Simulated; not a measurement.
# Current against voltage: C4, between Au atomic chains, part 3 of 3

Wanted: I(V), the voltage drop and T(E, V).

DFT PBE, plane waves, PAW; relaxation of a junction, electrodes held but for their tips (the session's first sound run).

So far. Step 2 (Relaxation of the scattering region): The largest force component on a free atom ends at 0.023 eV/Å, under the limit of 0.07. The apex atoms end 7.67 Å apart, and their nearest bridge atoms lie at 1.91 Å (Au–C) and 1.91 Å (Au–C).

### Step 3. The sweep under bias (continued)

Level of this step: DFT PBE, plane waves, PAW; current against voltage, self-consistent under bias.

Bias 0.6 V. Transmission and channels at 0.6 V against energy, zero at the mean Fermi level:

```
energy (eV)  transmission  channels, lower lead  channels, upper lead
     -0.569         0.152                     5                     4
     -0.517         0.122                     4                     4
     -0.491         0.111                     4                     4
     -0.439        0.0970                     4                     3
     -0.414        0.0939                     4                     3
     -0.362         0.100                     4                     3
     -0.336         0.119                     4                     3
     -0.284       0.00263                     4                     1
     -0.259       0.00253                     4                     1
     -0.207       0.00251                     4                     1
     -0.181       0.00258                     4                     1
     -0.129       0.00285                     4                     1
     -0.103       0.00300                     4                     1
     -0.052       0.00323                     4                     1
     -0.026       0.00327                     4                     1
      0.000       0.00327                     4                     1
      0.026       0.00324                     4                     1
      0.052       0.00318                     4                     1
      0.103       0.00299                     4                     1
      0.129       0.00293                     3                     1
      0.181       0.00260                     3                     1
      0.207       0.00248                     3                     1
      0.259       0.00223                     3                     1
      0.284       0.00211                     1                     1
      0.336       0.00189                     1                     1
      0.362       0.00179                     1                     1
      0.414       0.00161                     1                     1
      0.439       0.00154                     1                     1
      0.491       0.00140                     1                     1
      0.517       0.00134                     1                     1
      0.569       0.00124                     1                     1
```

Bias 1.5 V. Transmission and channels at 1.5 V against energy, zero at the mean Fermi level:

```csv
energy (eV),transmission,"channels, lower lead","channels, upper lead"
-1.008,0.186,3,4
-0.905,0.136,3,3
-0.801,0.137,3,3
-0.698,0.0104,3,1
-0.595,0.00942,5,1
-0.491,0.0147,5,1
-0.439,0.0340,5,1
-0.388,0.00520,5,1
-0.310,3.5e-4,6,1
-0.207,0.00353,6,1
-0.129,0.00177,6,1
-0.103,0.00162,4,1
0.000,0.00169,4,1
0.103,0.00143,4,1
0.207,0.00128,4,1
0.310,0.00162,4,1
0.388,0.00208,4,1
0.491,0.00245,4,1
0.595,0.00212,3,1
0.698,0.00213,3,1
0.801,0.00178,1,1
0.905,0.00149,1,1
1.008,0.00128,1,1
```

The Hartree potential energy less that at 0 V, planar mean (0.3 V) oscillates, so the rows of the table below give means over windows of 5 Å about each position, cut where the curve ends. Its maxima inside the range that stand out by 2 % of the span (Å: eV): 8.1: 0.136, 41.2: 0.160, 50.8: -0.119, 55.1: -0.125, 60.1: -0.151, 65.2: -0.155. Its minima: 30.8: 0.122, 49.2: -0.145, 53.2: -0.149, 58.5: -0.163, 62.8: -0.176, 67.7: -0.168.

Hartree potential energy less that at 0 V, planar mean against z; means over each step:

```csv
z (Å),0.3 V (eV),0.6 V (eV),1 V (eV),1.5 V (eV)
-5,0.0408,0.0824,0.140,0.213
0,0.123,0.247,0.414,0.625
5,0.135,0.271,0.455,0.686
10,0.136,0.271,0.456,0.687
15,0.135,0.271,0.454,0.686
20,0.131,0.267,0.448,0.682
25,0.127,0.265,0.447,0.682
30,0.124,0.263,0.449,0.684
35,0.131,0.270,0.455,0.692
40,0.151,0.315,0.527,0.789
45,0.0833,0.165,0.252,0.326
50,-0.121,-0.262,-0.454,-0.703
55,-0.140,-0.306,-0.524,-0.793
60,-0.160,-0.327,-0.544,-0.814
65,-0.164,-0.329,-0.544,-0.811
70,-0.165,-0.329,-0.544,-0.812
75,-0.163,-0.327,-0.543,-0.812
80,-0.162,-0.324,-0.540,-0.808
85,-0.157,-0.312,-0.518,-0.776
90,-0.0783,-0.158,-0.262,-0.390
```

The electron density less that at 0 V, planar mean (0.3 V) oscillates, so the rows of the table below give means over windows of 5 Å about each position, cut where the curve ends. Its first 14 maxima inside the range that stand out by 2 % of the span (Å: e/Å³): -0.8: 7.1e-5, 18.2: 2.4e-5, 20.8: 3.5e-5, 22.2: 1.5e-5, 23.5: 1.2e-4, 24.4: 2.4e-5, 25.9: 6.0e-5, 27.5: 3.4e-5, 28.4: 7.0e-5, 29.9: 2.7e-5, 31.2: 9.1e-5, 32.4: 3.6e-5, 33.9: 8.3e-5, 35.5: 3.0e-5. Its first 14 minima: 17.7: -1.4e-5, 20.5: -4.1e-5, 21.1: -3.9e-5, 22.8: -4.2e-5, 23.8: -4.6e-5, 25.4: -6.9e-5, 26.5: -7.5e-5, 28.1: -6.6e-5, 29.1: -6.5e-5, 30.8: -9.2e-5, 31.8: -6.5e-5, 33.6: -5.1e-6, 34.2: -6.3e-5, 36.1: -3.5e-5.

Electron density less that at 0 V, planar mean against z; means over each step:

| z (Å) | 0.3 V (e/Å³) | 0.6 V (e/Å³) | 1 V (e/Å³) | 1.5 V (e/Å³) |
| --- | --- | --- | --- | --- |
| -5 | 5.9e-7 | 2.2e-6 | 3.9e-6 | 5.7e-6 |
| 0 | 2.3e-5 | 4.6e-5 | 7.7e-5 | 1.2e-4 |
| 5 | 1.4e-6 | 2.9e-6 | 5.0e-6 | 7.4e-6 |
| 10 | 1.9e-7 | 2.4e-7 | 4.1e-7 | 5.3e-7 |
| 15 | 3.9e-7 | 8.6e-7 | 1.8e-6 | 1.8e-6 |
| 20 | -1.4e-6 | -9.4e-7 | -2.8e-6 | 2.8e-7 |
| 25 | 3.4e-6 | 2.8e-6 | 4.3e-6 | 5.9e-7 |
| 30 | -3.6e-6 | -3.1e-6 | 7.4e-7 | -2.3e-6 |
| 35 | -2.3e-6 | -1.4e-5 | -3.0e-5 | -4.0e-5 |
| 40 | 2.1e-5 | 5.1e-5 | 9.9e-5 | 1.6e-4 |
| 45 | 1.0e-4 | 1.9e-4 | 2.7e-4 | 3.1e-4 |
| 50 | -1.1e-4 | -2.0e-4 | -3.1e-4 | -3.9e-4 |
| 55 | -3.9e-6 | -1.1e-5 | -2.0e-5 | -2.7e-5 |
| 60 | -2.8e-6 | -5.8e-6 | -9.1e-6 | -1.3e-5 |
| 65 | -3.6e-6 | -5.2e-6 | -6.7e-6 | -8.3e-6 |
| 70 | -1.5e-6 | -2.8e-6 | -3.7e-6 | -5.3e-6 |
| 75 | -7.4e-7 | -6.9e-7 | -6.3e-7 | -2.0e-6 |
| 80 | 3.3e-7 | 2.3e-7 | -2.0e-6 | -3.2e-6 |
| 85 | -2.3e-5 | -4.5e-5 | -7.3e-5 | -1.1e-4 |
| 90 | -2.1e-6 | -5.8e-6 | -1.1e-5 | -1.6e-5 |

By hand: at 1.5 V the window reaches from -0.75 to 0.75 eV, and the mean transmission a spin over it is 0.00483. With sharp Fermi edges I = G0 × V × T̄ = 77.48 μS × 1.5 V × 0.00483 = 0.561 μA, against 0.647 μA from the program at 300 K. The two differ where T is steep or peaked near the window's edges, through thermal tails or peaks between the kept energies.

The zero-bias conductance is 0.450 G₀; current over voltage goes 0.00826 at +0.3 V, 0.00425 at +0.6 V, 0.00398 at +1 V and 0.00556 at +1.5 V in the same unit. The leads' misfit reaches 392 meV.

### Step 4. Summary of results

```yaml
conductance_at_zero_bias: 0.450 G₀
current_at_plus_0p3_v: 0.192 μA
current_at_plus_0p6_v: 0.198 μA
current_at_plus_1_v: 0.309 μA
current_at_plus_1p5_v: 0.647 μA
```

The junction conducts 0.450 G₀ at zero bias and carries 0.647 μA at 1.50 V. At 1.50 V the current is 0.01 times what the zero-bias conductance would give; over all biases of the sweep that ratio lies between 0.0088 and 0.018. Of the 1.50 V, 1.50 V drops at the junction. The leads' misfit reaches 392 meV, above the few hundredths of an eV that the manual allows, so the currents are rough. A wire screens slowly, so the current depends on the leads' length and the box width; neither was converged here. Transport is coherent and elastic here: the atoms are frozen, so scattering by vibrations plays no part. Spin-orbit coupling is left out, which matters for the bands of heavy atoms. A cutoff under the files' recommended one was taken to save time; its effect on T(E) was not tested here.

Run times and hardware (PBE, Au8C, 36 atoms, k-mesh 1×1×1, cutoff 340 eV), all on 4 threads of Intel Xeon Platinum 8488C (Sapphire Rapids), shared host:

| run | wall time |
| --- | --- |
| relaxation of atoms | 39 s |
| SCF and current under bias | 15 min |

[Logs are printed without paths, hosts, clocks, repeated set-up lines and the standing remarks that a program may print on its own settings, such as how far it seeks lower states.]

[Hosts, paths, dates, database ids (printed as entryN), source tags and the programs' standing remarks are cut or masked in the printed files.]
